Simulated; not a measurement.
# RbPt (hypothetical, P-6m2): thermal expansion from first principles, part 3 of 3

Wanted: α(T), C_P(T) and B(T) of RbPt (hypothetical) in the quasi-harmonic approximation. The crystal structure is hypothetical: it was made by swapping elements on a known structure type.

DFT PBE, scalar-relativistic, plane waves, PAW.

So far. Step 2 (Probe on a coarse mesh): The start is under -4.8 GPa at this level and looks like a metal on this mesh. Step 5 (Tight relaxation): The residual pressure is -4.2e-4 GPa, small enough for phonons. The relaxed cell has a = 3.153, c = 5.503 Å (conventional setting).

## Step 8: The quasi-harmonic study, k-mesh 15×15×8, q-mesh 3×3×2

The study relaxes the crystal at several strains, solves the phonons on some of them and minimises the free energy at each temperature (static energy, vibrations, the electrons in a metal, and PV under a set pressure); the q-mesh sets how far the force constants reach.

input.yaml

```yaml
crystal:
  lattice:
    - [3.1526669554, 0.0, 0.0]
    - [-1.5763334777, 2.730289673, 0.0]
    - [0.0, 0.0, 5.5029985233]
  atoms:
    - { symbol: Rb, position: [0.0, 0.0, 0.5] }
    - { symbol: Pt, position: [0.6666666667, 0.3333333333, 0.0] }
kpoints:
  mp_grid: { grid: [15, 15, 8] }
hamiltonian:
  xc: pbe
scf:
  occupations: { method: methfessel_paxton, width: 0.15 }
output:
  eigenvalues: true
phonons:
  method: dfpt
  qmesh: [3, 3, 2]
  temperatures: { t_max: 550.0, t_step: 50 }
  thermal_expansion: {}
```

Launch:

```
$ dft run input.yaml --threads 4 --pin off --max-ram 8192MiB --backend cpu --events-out ev --progress --plain --runs-dir out
```

Numbers of over 12 decimals in the logs are rounded to 6 here.

The log of the run:

```text
The last accepted step is kept in <dir> (removed where the run ends without a failure and the disk answers)
Engine: dft, x86_64-unknown-linux-gnu
Pseudopotentials: kind: paw
Pseudopotential: Rb, paw, valence charge 9, recommended cutoff 420 eV (normal), Rb.paw
Pseudopotential: Pt, paw, valence charge 18, recommended cutoff 420 eV (normal), Pt.paw
Functional definition: PBE
  parameter kappa = 0.804
  parameter beta = 0.066725
  exchange = pbe_x(kappa = kappa, mu = beta*pi^2/3)
  correlation = pbe_c(beta = beta)
Crystal: 2 atoms, lattice volume = 47.368 Å³
Basis set: ecut = 487.2 eV, 1159 PW (Γ), exchange–correlation on 48×48×80 points (8 copies of the dense FFT grid, shifted against one another)
Bands: 18, of which v1, the nominal top of the filled ones, is band 14 counted from 1 (13 counted from 0)
Symmetry: 12 space group operations
Space group: P-6m2 (ITA 187), of the structure as read, at distance tolerance 3.6e-5 Å
k-points: 135 of 1800 (time reversal used)
Non-local potential: Rb, projectors of the file, l = 0: 3, l = 1: 2, l = 2: 2
Non-local potential: Pt, projectors of the file, l = 0: 3, l = 1: 2, l = 2: 2, l = 3: 1
PAW form: soft (Blöchl's): semilocal exchange-correlation on the pseudo side does not see the compensation charge
PAW one-centre angular grid: Rb, 110 points (default); XC on 64 Gauss nodes
PAW one-centre angular grid: Pt, 590 points (default); XC on 64 Gauss nodes
Initial density: superposition of atomic densities (neutral atoms: chi_scale 0, normalization atom), corrected by the library's trained network
Initial wavefunctions: pseudopotential atomic-orbital guess
Functional: x = pbe(κ = 0.804, μ = 0.219515), c = pbe(β = 0.066725)
SCF iter   1: F=—  HF=-15789.351154 eV  |F-HF|=—  |Δ(HF+E_count)|=         —  Δρ=4.73e-3  dr2=1.04e-2  ethr=1.77e-3  ⟨swp⟩=6.0  Hψ=13212  notcnv=0
preconditioner: auto → Kerker (q_TF=auto, 2.484 Å⁻¹)  [metal: Δε(μ)=0.010 eV  Ē_g=9.775 eV  σ=0.150 eV  W_gap=0.06  n_scr=10 (ndim 8)  ℏωp=22.2 eV  f_vac=0.000  D(μ)=1.35/eV (n_scr^D=2)]
SCF iter   2: F=—  HF=-15789.351570 eV  |F-HF|=—  |Δ(HF+E_count)|=   4.15e-4  S|Δr|=    0.00e0  Δρ=1.95e-3  dr2=8.53e-4  ethr=3.87e-5  ⟨swp⟩=2.3  Hψ=4634  notcnv=0
SCF iter   3: F=—  HF=-15789.351587 eV  |F-HF|=—  |Δ(HF+E_count)|=   1.71e-5  S|Δr|=    0.00e0  Δρ=1.09e-3  dr2=3.25e-4  ethr=3.16e-6  ⟨swp⟩=2.1  Hψ=3988  notcnv=0
SCF iter   4: F=—  HF=-15789.351662 eV  |F-HF|=—  |Δ(HF+E_count)|=   7.55e-5  S|Δr|=    0.00e0  Δρ=3.02e-4  dr2=4.18e-5  ethr=1.20e-6  ⟨swp⟩=2.0  Hψ=2874  notcnv=0
SCF iter   5: F=—  HF=-15789.351672 eV  |F-HF|=—  |Δ(HF+E_count)|=   1.00e-5  S|Δr|=    0.00e0  Δρ=5.04e-5  dr2=3.13e-6  ethr=1.55e-7  ⟨swp⟩=2.3  Hψ=3284  notcnv=0
[...]
E_nonlocal   = 374.761287
  E_hartree    = 1038.713762
  E_xc         = -392.587934
  E_vxc        = -439.953944  (∫ρ·V_xc dr)
  E_paw        = -12072.665181  (= ΣΔE_a)
  E_vpaw       = -326.771176  (= ΣTr[D̂ρ^β])
  E_aug_tail   = 0.000188  (compensation charges beyond the density's cutoff)
  E_ewald      = -2733.506347
  E_smearing   = -0.003126  (= −TS)
  E_closure    = -0.000000  (closes the sum)
  Σ components = -15789.351676   (vs F -15789.351676, Δ=0.00e0)
--- Forces (eV/Å), atoms counted from 1 ---
  atom   1  Rb     0.00000000    -0.00000000     0.00000000
  atom   2  Pt     0.00000000    -0.00000000     0.00000000
  max |Σ_I F_I| component: 1.48e-16 eV/Å
--- Stress (GPa, compression-positive) ---
       -0.005048       0.000000       0.000000
       -0.000000      -0.005048       0.000000
        0.000000       0.000000       0.009304
  P = ⅓ Tr σ = -0.0003 GPa (-0.003 kbar)
--- Band table (eV; the first three rows and the last of 135) ---
  k-point 0: bands = [... 10 lower, 10.7105, 10.7105, 11.6940, 11.6940, 14.6042, 15.4544, 18.3634, 18.3634]
  k-point 1: bands = [... 10 lower, 10.7076, 10.7076, 11.6942, 11.6942, 14.2541, 15.4688, 18.3890, 18.3890]
  k-point 2: bands = [... 10 lower, 10.7006, 10.7006, 11.6942, 11.6942, 13.4379, 15.4554, 18.4536, 18.4536]
  k-point 134: bands = [... 10 lower, 10.4562, 10.5053, 10.6982, 14.4489, 15.3142, 16.9676, 17.9763, 18.5957]
── thermal expansion: 5 new cells, 5 in all ──
thermal expansion: relaxation of cell 2
thermal expansion: relaxation of cell 3
thermal expansion: relaxation of cell 4
thermal expansion: relaxation of cell 5
── thermal expansion: 3 new cells, 8 in all ──
thermal expansion: relaxation of cell 6
thermal expansion: lower-state search of cell 6
thermal expansion: electrons of cell 6
thermal expansion: phonons of cell 6
WARN: thermal expansion, phonons of cell 6: eigensolver did not converge (k=21): 1 band(s) unlocked after 20 sweeps at ethr=1.00e-12 eV (lowest unlocked band 17, counted from 0; max residual 6.04e-6 eV among the unlocked bands, 6.04e-6 eV over every band)
WARN: thermal expansion: eigensolver_not_converged in the phonons of 1 cell: 6
WARN: thermal expansion: vibrations_at_or_below_zero in the phonons of 1 cell: 6
this run last wrote the structure of step 1 to <dir>
--- Relaxed structure (1 steps of the walk, 1 accepted, 0 SCFs on fresh bases) ---
  F+E_penalty+E_count = -15789.35167574 eV   max|allowed force component| = 0.000e0 eV/Å
  atoms:
    - { symbol: Rb, position: [-2.775557561562891e-17, 0.0, 0.500000] }
    - { symbol: Pt, position: [0.666667, 0.333333, 0.0] }
--- Thermal expansion: 8 cells in 2 rounds, 0 GPa ---
  no lower state was reached at cell 6; its state was not examined: fill_not_monotonic
  not told: vibrations stand at or below zero in cell 6 (1.444 modes a cell, the lowest at -71.3 cm⁻¹): the crystal is at no minimum there, or its k-points are too few: type the crystal that it becomes, another pressure, or a denser kpoints.mp_grid, in a new run
  eigensolver_not_converged in the phonons of 1 cell: 6
  vibrations_at_or_below_zero in the phonons of 1 cell: 6
Error: vibrations stand at or below zero in cell 6 (1.444 modes a cell, the lowest at -71.3 cm⁻¹): the crystal is at no minimum there, or its k-points are too few: type the crystal that it becomes, another pressure, or a denser kpoints.mp_grid, in a new run
[key lines of the parts left out:]
SCF converged after 10 iterations
Free energy (F): -15789.351676 eV
Fermi energy:    12.613217 eV
```

The job ended after 9.5 min (4 threads of Intel Xeon Platinum 8259CL at 2.50GHz (Skylake/Cascade Lake), shared host; peak memory 1.7 GiB).

The run ended with an error.

The program's message: “vibrations stand at or below zero in cell 6 (1.444 modes a cell, the lowest at -71.3 cm⁻¹): the crystal is at no minimum there, or its k-points are too few: type the crystal that it becomes, another p …”

## Step 9: Phonons of the refused cell

The study refused this cell, so its phonons are run alone to see which modes are imaginary.

input.yaml, the sections that differ from step 8:

```yaml
phonons:
  method: dfpt
  qmesh: [3, 3, 2]
  temperatures: { t_max: 1000, t_step: 50 }
  qpath:
    path:
      - [[0.0, 0.0, 0.0], [0.5, 0.0, 0.0], [0.33333333, 0.33333333, 0.0], [0.0, 0.0, 0.0], [0.0, 0.0, 0.5], [0.5, 0.0, 0.5], [0.33333333, 0.33333333, 0.5], [0.0, 0.0, 0.5]]
      - [[0.5, 0.0, 0.5], [0.5, 0.0, 0.0]]
      - [[0.33333333, 0.33333333, 0.5], [0.33333333, 0.33333333, 0.0]]
    npoints: 10
# crystal, kpoints, hamiltonian, scf, output: as in step 8
```

The log of the run:

```text
[...]
Crystal: 2 atoms, lattice volume = 47.368 Å³
Basis set: ecut = 420 eV, 895 PW (Γ), exchange–correlation on 48×48×80 points (8 copies of the dense FFT grid, shifted against one another)
Bands: 18, of which v1, the nominal top of the filled ones, is band 14 counted from 1 (13 counted from 0)
Symmetry: 12 space group operations
k-points: 135 of 1800 (time reversal used)
[...]
SCF iter   1: F=—  HF=-15789.349702 eV  |F-HF|=—  |Δ(HF+E_count)|=         —  Δρ=4.69e-3  dr2=1.03e-2  ethr=1.77e-3  ⟨swp⟩=5.9  Hψ=13053  notcnv=0
[...]
SCF iter  11: F=-15789.350137 eV  HF=-15789.350137 eV  |F-HF|=1.82e-12  |Δ(HF+E_count)|=  1.46e-11  S|Δr|=    0.00e0  Δρ=5.03e-8  dr2=1.88e-12  ethr=1.00e-12  ⟨swp⟩=6.9  Hψ=10684  notcnv=0
SCF 1 converged in 11 iterations: F = -15789.350137 eV  dr2 = 1.88e-12
[...]
phonons: the bands overlap, so this run is a metal and interpolates without the dipole-dipole term. If the crystal is really an insulator or semiconductor, its LO-TO splitting is missing
NSCF: frozen V_eff on 135 k-points
[...]
DFPT response loops at q = (0, 0, 0) (fractional): preconditioner auto → Kerker (q_TF=auto, 2.484 Å⁻¹) (partly filled bands, converged f_vac=0.000); β = 1.00, the filter's whole step (`scf.mixing.beta` (0.50) is not read by the response loops under this deck's `scf.mixing.preconditioner`; to damp them name `kerker` or `kerker_dos`, under which they read `scf.mixing.beta`, and type it under 1.00, their step now; both keys bind the ground state too); Broyden in place of MSR1
[...]
SCF converged after 11 iterations
[...]
Free energy (F): -15789.350137 eV
[...]
Internal energy: -15789.347012 eV  (E = F + TS)
E sigma→0 (E₀):  -15789.349356 eV
Entropy (-TS):   -0.003126 eV (-1.563 meV/atom)
Fermi energy:    12.613212 eV
[...]
--- Band table (eV; the first three rows and the last of 135) ---
  k-point 0: bands = [... 10 lower, 10.7105, 10.7105, 11.6942, 11.6942, 14.6044, 15.4547, 18.3635, 18.3635]
  k-point 1: bands = [... 10 lower, 10.7075, 10.7075, 11.6943, 11.6943, 14.2543, 15.4690, 18.3890, 18.3890]
  k-point 2: bands = [... 10 lower, 10.7006, 10.7006, 11.6944, 11.6944, 13.4381, 15.4555, 18.4537, 18.4537]
  k-point 134: bands = [... 10 lower, 10.4561, 10.5054, 10.6981, 14.4491, 15.3144, 16.9677, 17.9764, 18.5960]
--- Phonons (Γ-DFPT): 4 representative perturbations + reference (Σ response iterations 12) ---
  ASR residual: 1.060e-4 → 0.000e0 eV/Å²; symmetrization residual: 4.066e-5 eV/Å²
  ASR residual per site (eV/Å²): 9.61e-5 1.06e-4
  Γ frequencies (cm⁻¹): 0.00 0.00 0.00 40.29 40.29 123.24
--- Phonons (arbitrary-q DFPT): 6 irreducible q on the 3×3×2 mesh ---
  q = [0.0000, 0.0000, 0.0000] (star 1, of the zone-centre solve; hermiticity 2.45e-5, symmetrization 3.70e-12): -0.00 -0.00 0.00 40.29 40.29 123.24
  q = [0.0000, 0.0000, -0.5000] (star 1, 4 solved perturbations in 910 linear systems a pass and spin channel, the states on 320 of 1800 k-point pairs; hermiticity 3.63e-12, symmetrization 1.81e-12): 22.06 22.06 35.59 35.59 88.24 111.75
  q = [0.0000, 0.3333, 0.0000] (star 6, 6 solved perturbations on 600 of 1800 k-point pairs; hermiticity 9.11e-6, symmetrization 6.74e-14): -40.98 -15.52 38.91 84.70 105.70 160.48
[...]
sum rule: each row above includes the acoustic sum rule's correction from the zone centre's row sums; it moved no ω² by more than (0.55 cm⁻¹)²
  mesh force constants: q→R imaginary residual 2.01e-16; ASR residual 1.060e-4 → 0.000e0 eV/Å²; symmetrization residual 3.553e-15 eV/Å²
  interpolated dispersion: 93 rows × 6 modes
  density of states and harmonic sums: on the 24×24×12 q-mesh, interpolated from the force constants of a 3×3×2 supercell (no non-analytic term)
  largest difference from the sums on the solved wave vectors: F 2.46e-2 eV, S 2.80e-5 and C_V 5.54e-6 eV/K
  zero-point energy: 0.025368 eV/cell   skipped modes (ω ≤ 0): 680, of them read as no rigid motion or as one in doubt: 677 (1.650e0 modes/cell left out, lowest -71.32 cm⁻¹)   left out of the sums: 2.75e-1 of the cell's modes: C_V's classical limit lies that fraction below 3 k_B per atom; for a crystal, a wire or a layer, F and S can be off by more, and a phonons.interpolated_qmesh denser along its periods is the remedy for the sampling
```

It took 3.7 min on 4 threads; peak memory 1.5 GiB.

This step gave:

```
Γ frequencies                : 0, 0, 0, 40.29, 40.29, 123.2 cm⁻¹ (negative: imaginary)
lowest frequency on the path : -71.32 cm⁻¹
point group                  : -6m2
highest frequency            : 184.1 cm⁻¹
```

No LO-TO term. The phonon branches at the labelled points (cm⁻¹):

| point | branch 1 | branch 2 | branch 3 | branch 4 | branch 5 | branch 6 |
| --- | --- | --- | --- | --- | --- | --- |
| Γ | 0 | 0 | 0 | 40 | 40 | 123 |
| halfway | -30 | -6 | 32 | 73 | 112 | 133 |
| M | -51 | -24 | 44 | 94 | 100 | 184 |
| halfway | -52 | -34 | 45 | 99 | 117 | 176 |
| K | -50 | -46 | 45 | 98 | 153 | 153 |
| halfway | -36 | -9 | 36 | 88 | 109 | 142 |
| Γ | 0 | 0 | 0 | 40 | 40 | 123 |
| halfway | 14 | 14 | 38 | 38 | 57 | 120 |
| A | 22 | 22 | 36 | 36 | 88 | 112 |
| halfway | -43 | 20 | 70 | 88 | 95 | 134 |
| L | -70 | -15 | 76 | 92 | 92 | 184 |
| halfway | -71 | -35 | 74 | 89 | 120 | 176 |
| H | -71 | -48 | 72 | 90 | 153 | 157 |
| halfway | -49 | 4 | 79 | 90 | 96 | 142 |
| A | 22 | 22 | 36 | 36 | 88 | 112 |
| jump to L | -70 | -15 | 76 | 92 | 92 | 184 |
| halfway | -63 | -20 | 63 | 93 | 97 | 184 |
| M | -51 | -24 | 44 | 94 | 100 | 184 |
| jump to H | -71 | -48 | 72 | 90 | 153 | 157 |
| halfway | -63 | -49 | 63 | 94 | 153 | 155 |
| K | -50 | -46 | 45 | 98 | 153 | 153 |

The phonon branches as a text plot (rows in cm⁻¹):

```
    179 |      *****                     *****           ****
    168 |     *     *  **               *     * ***
    157 |            **  *                     *   *         ****
    147 |    *            *            *        *   *
    136 |           * *                       *  *
    126 |**            *   * ****                    *
    115 |  **      *    *  **    ***  *      *    *     *
    104 |    *******   **** *       ***     *      *  **    *
     94 |  *   ***  ***            *** ***********  ** **********
     83 |    **           *       *  *****        *** *
     72 |                  * *            ********   * * *   *
     62 | ***               *    *  * *               *   **  **
     51 |**                  ** *    *                 **       *
     40 |*   **************   *******                   *   *
     30 |   *              *
     19 | **                **   *******             ****
      9 |****              *  ***   *   *           *
     -2 |*                    **                       *
    -13 |  * **           *  *           ***             *
    -23 |   *  ****      * **        *      *      *  *   ***
    -34 |    *     *   ** *           *      *    *  *
    -45 |     **    *** **                    ****  *        ****
    -55 |       ********               **          *       **  **
    -66 |                                **********      **  **
         Γ       M   K         Γ   A       L   H        A|L M|H K
```

Tetrahedra on 24 24 12, mean over bins of 2 cm⁻¹. Table of phonon density of states by wavenumber; read off at these points:

wavenumber (cm⁻¹), phonon density of states (1/cm⁻¹/cell) and a bar:
```
    -70.0     0.0168 #######
    -65.0     0.0249 ##########
    -60.0     0.0250 ##########
    -55.0     0.0278 ############
    -51.0     0.0358 ###############
    -50.0     0.0301 #############
    -45.0     0.0278 ############
    -40.0     0.0260 ###########
    -35.0     0.0254 ###########
    -30.0     0.0258 ###########
    -25.0     0.0293 ############
    -20.0     0.0278 ############
    -15.0     0.0199 ########
    -10.0     0.0115 #####
     -5.0     0.0075 ###
      0.0     0.0071 ###
      5.0     0.0078 ###
     10.0     0.0169 #######
     15.0     0.0226 #########
     20.0     0.0198 ########
     25.0     0.0019 #
     30.0     0.0032 #
     35.0     0.0052 ##
     40.0     0.0130 #####
     45.0     0.0328 ##############
     50.0     0.0243 ##########
     55.0     0.0249 ##########
     60.0     0.0269 ###########
     65.0     0.0295 ############
     70.0     0.0347 ##############
     73.0     0.0439 ##################
     75.0     0.0420 #################
     80.0     0.0272 ###########
     85.0     0.0293 ############
     89.0     0.0648 ###########################
     90.0     0.0629 ##########################
     95.0     0.0574 ########################
     99.0     0.0720 ##############################
    100.0     0.0654 ###########################
    105.0     0.0507 #####################
    110.0     0.0346 ##############
    115.0     0.0231 ##########
    120.0     0.0228 #########
    125.0     0.0122 #####
    130.0     0.0113 #####
    135.0     0.0109 #####
    140.0     0.0101 ####
    145.0     0.0100 ####
    150.0     0.0089 ####
    155.0     0.0100 ####
    160.0     0.0154 ######
    165.0     0.0302 #############
    167.0     0.0371 ###############
    170.0     0.0257 ###########
    175.0     0.0212 #########
    180.0     0.0196 ########
    185.0     0.0001
```

No LO-TO term. The modes at Γ (shares of kinetic energy by element, %):

| mode | frequency (cm⁻¹) | symmetry | Rb % | Pt % |
| --- | --- | --- | --- | --- |
| 1 | 0.0 | - | 30 | 70 |
| 2 | 0.0 | - | 30 | 70 |
| 3 | 0.0 | - | 30 | 70 |
| 4 | 40.3 | E' | 70 | 30 |
| 5 | 40.3 | E' | 70 | 30 |
| 6 | 123.2 | A2'' | 70 | 30 |

Displacements in mode 4 (40.3 cm⁻¹), the largest set to 1:
```
Rb1 -0.08  1.00  0.00
Pt2  0.04 -0.44  0.00
```

Displacements in mode 6 (123.2 cm⁻¹), the largest set to 1:
```
Rb1  0.00  0.00  1.00
Pt2  0.00  0.00 -0.44
```

Lowest modes at the softest wavevector of the mesh; phase exp(i q.(R + tau)). Modes at q = (0.333, 0.333, 0.500), with each element's share of the kinetic energy (negative means imaginary):

| mode | frequency (cm⁻¹) | Rb % | Pt % |
| --- | --- | --- | --- |
| 1 | -71.3 | 28 | 72 |
| 2 | -47.7 | 0 | 100 |
| 3 | 72.3 | 72 | 28 |
| 4 | 90.1 | 9 | 91 |
| 5 | 152.6 | 100 | 0 |
| 6 | 156.6 | 91 | 9 |

Displacements in mode 1 (-71.3 cm⁻¹), the largest set to 1, in the home cell (x, y, z of the real part, then of the imaginary part):
```
Rb1  0.00  0.00  1.00  0.00  0.00  0.00
Pt2 -0.66 -0.38  0.00  0.38 -0.66  0.00
```

Displacements in mode 6 (156.6 cm⁻¹), the largest set to 1, in the home cell (x, y, z of the real part, then of the imaginary part):
```
Rb1  0.87  0.50  0.00  0.50 -0.87  0.00
Pt2  0.00  0.00  0.29  0.00  0.00  0.00
```

The modes has structure finer than the step of the table below, so its rows give means over 10 cm⁻¹, whole bins alone (the curve runs from -81 to 199 cm⁻¹). Peaks (cm⁻¹: height): Pt -51.1: 0.0302, -24.6: 0.0307, 14.1: 0.0218, 65.2: 0.0144, 75.8: 0.0133, 98.7: 0.0382; Rb 47.6: 0.0230, 56.4: 0.0226, 65.2: 0.0274, 75.8: 0.0304, 88.1: 0.0294, 153.3: 0.0134, 167.4: 0.0307.

Phonopy on the run's constants, 21x21x11 mesh, Gaussian sigma 2.0 cm⁻¹. The modes by wavenumber; means over each step; values in 1/cm⁻¹/cell:

| wavenumber (cm⁻¹) | Pt | Rb |
| --- | --- | --- |
| -70 | 0.0115 | 0.00323 |
| -60 | 0.0215 | 0.00407 |
| -50 | 0.0276 | 0.00213 |
| -40 | 0.0249 | 0.00121 |
| -30 | 0.0256 | 9.5e-4 |
| -20 | 0.0258 | 8.3e-4 |
| -10 | 0.0131 | 5.0e-4 |
| 0 | 0.00414 | 2.9e-4 |
| 10 | 0.0164 | 0.00125 |
| 20 | 0.0152 | 9.4e-4 |
| 30 | 0.00261 | 0.00153 |
| 40 | 0.00489 | 0.0103 |
| 50 | 0.00720 | 0.0182 |
| 60 | 0.00800 | 0.0194 |
| 70 | 0.00963 | 0.0239 |
| 80 | 0.00886 | 0.0232 |
| 90 | 0.0248 | 0.0282 |
| 100 | 0.0315 | 0.0275 |
| 110 | 0.0112 | 0.0246 |
| 120 | 0.00371 | 0.0171 |
| 130 | 5.3e-4 | 0.0113 |
| 140 | 2.7e-4 | 0.00971 |
| 150 | 1.7e-4 | 0.00958 |
| 160 | 2.6e-4 | 0.0167 |
| 170 | 3.7e-4 | 0.0258 |
| 180 | 1.9e-4 | 0.0169 |
| 190 | 9.0e-6 | 8.0e-4 |

The lowest solved frequency is -71.3 cm⁻¹, so the cell is unstable here and gives no valid free energy.

## Step 10: Outcome

```json
{
  "lowest frequency at the solved wavevectors": "-71.3 cm⁻¹"
}
```

With imaginary harmonic modes at the relaxed cell the quasi-harmonic free energy is undefined, so no expansion is obtained for this phase at this level. The softest solved mode is 71i cm⁻¹ at q = (0.333, 0.333, -0.5), and 4 of 6 solved wavevectors carry a mode beyond 8i cm⁻¹. The q-mesh is coarse, so only a few wavevectors were solved. In a metal soft modes also hang on the k-mesh and the smearing, which were not converged here. The program warned that a few bands missed the eigensolver's threshold in at least one of the runs.

[Logs are printed without paths, hosts, clocks, repeated set-up lines and the standing remarks that a program may print on its own settings, such as how far it seeks lower states.]

[Hosts, paths, dates, database ids (printed as entryN), source tags and the programs' standing remarks are cut or masked in the printed files.]

[A step with changed settings may run another functional than the one named; its input shows which.]
